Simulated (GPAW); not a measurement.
Entries from a set of simulations; values are calculated unless marked as measured. Some values are withheld and marked by numbers in brackets.

```cif
data_inte
_symmetry_space_group_name_H-M 'P 1'
_symmetry_Int_Tables_number 1
_cell_length_a 4.3659
_cell_length_b 4.3659
_cell_length_c 21.5849
_cell_angle_alpha 90.000
_cell_angle_beta 90.000
_cell_angle_gamma 120.000
_cell_volume 356.31
loop_
_atom_site_label
_atom_site_type_symbol
_atom_site_fract_x
_atom_site_fract_y
_atom_site_fract_z
_atom_site_occupancy
Te1 Te 0.33333 0.66667 0.37063 1
In2 In 0.00000 0.00000 0.43476 1
In3 In 0.00000 0.00000 0.56524 1
Te4 Te 0.33333 0.66667 0.62937 1
_calc_subject 'Screening of a field by In2Te2 monolayer'
_calc_method 'GPAW, PAW setups; slab in vacuum (and 2 further levels or steps)'
_calc_program 'GPAW 26.7.0'
_calc_settings_of_one_run 'mode pw, cutoff 400 eV, PBE, k mesh (9, 9), fermi-dirac smearing, smearing width 0.05 eV, nbands 160, dipole on, probe 5.8 Å, vac 8 Å'
_calc_cost '10 runs, 31 min in all on 1 thread of Arm Neoverse V2, shared host (the runs of this entry)'
_calc_notes 'The layer’s cell and atoms come from the relaxation; spin-orbit coupling and temperature are left out.'
_calc_work_function_upper_and_lower_face_fermi_level_placed_in_the_gap_by_the_smearing '4.673 and 4.681 eV'
_calc_ionisation_energy_from_the_upper_face_highest_filled_level_on_the_mesh '5.42 eV'
_calc_electron_affinity_from_the_upper_face_lowest_empty_kohn_sham_level_on_the_mesh '4.04 eV'
_calc_dipole_along_the_normal '9.2e-5 e Å, near the numerical noise'
_calc_induced_dipole_per_field '[1]'
_calc_out_of_plane_polarisability_per_area_alpha_eps_0_a '7.89 Å'
```

Fill in the bracketed values.

[1] induced dipole per field (In2Te2 monolayer): 0.719 e Å per V/Å. The field induces 0.719 e Å per V/Å, a polarisable thickness α/(ε0 A) of 7.89 Å beside 5.58 Å between the outermost nuclei. A perfect conductor would give the distance between its two image planes; a dielectric of thickness t gives t(1 - 1/ε).

[Logs are printed without paths, hosts, clocks, repeated set-up lines and the standing remarks that a program may print on its own settings, such as how far it seeks lower states.]

[Hosts, paths, dates, database ids (printed as entryN), source tags and the programs' standing remarks are cut or masked in the printed files.]
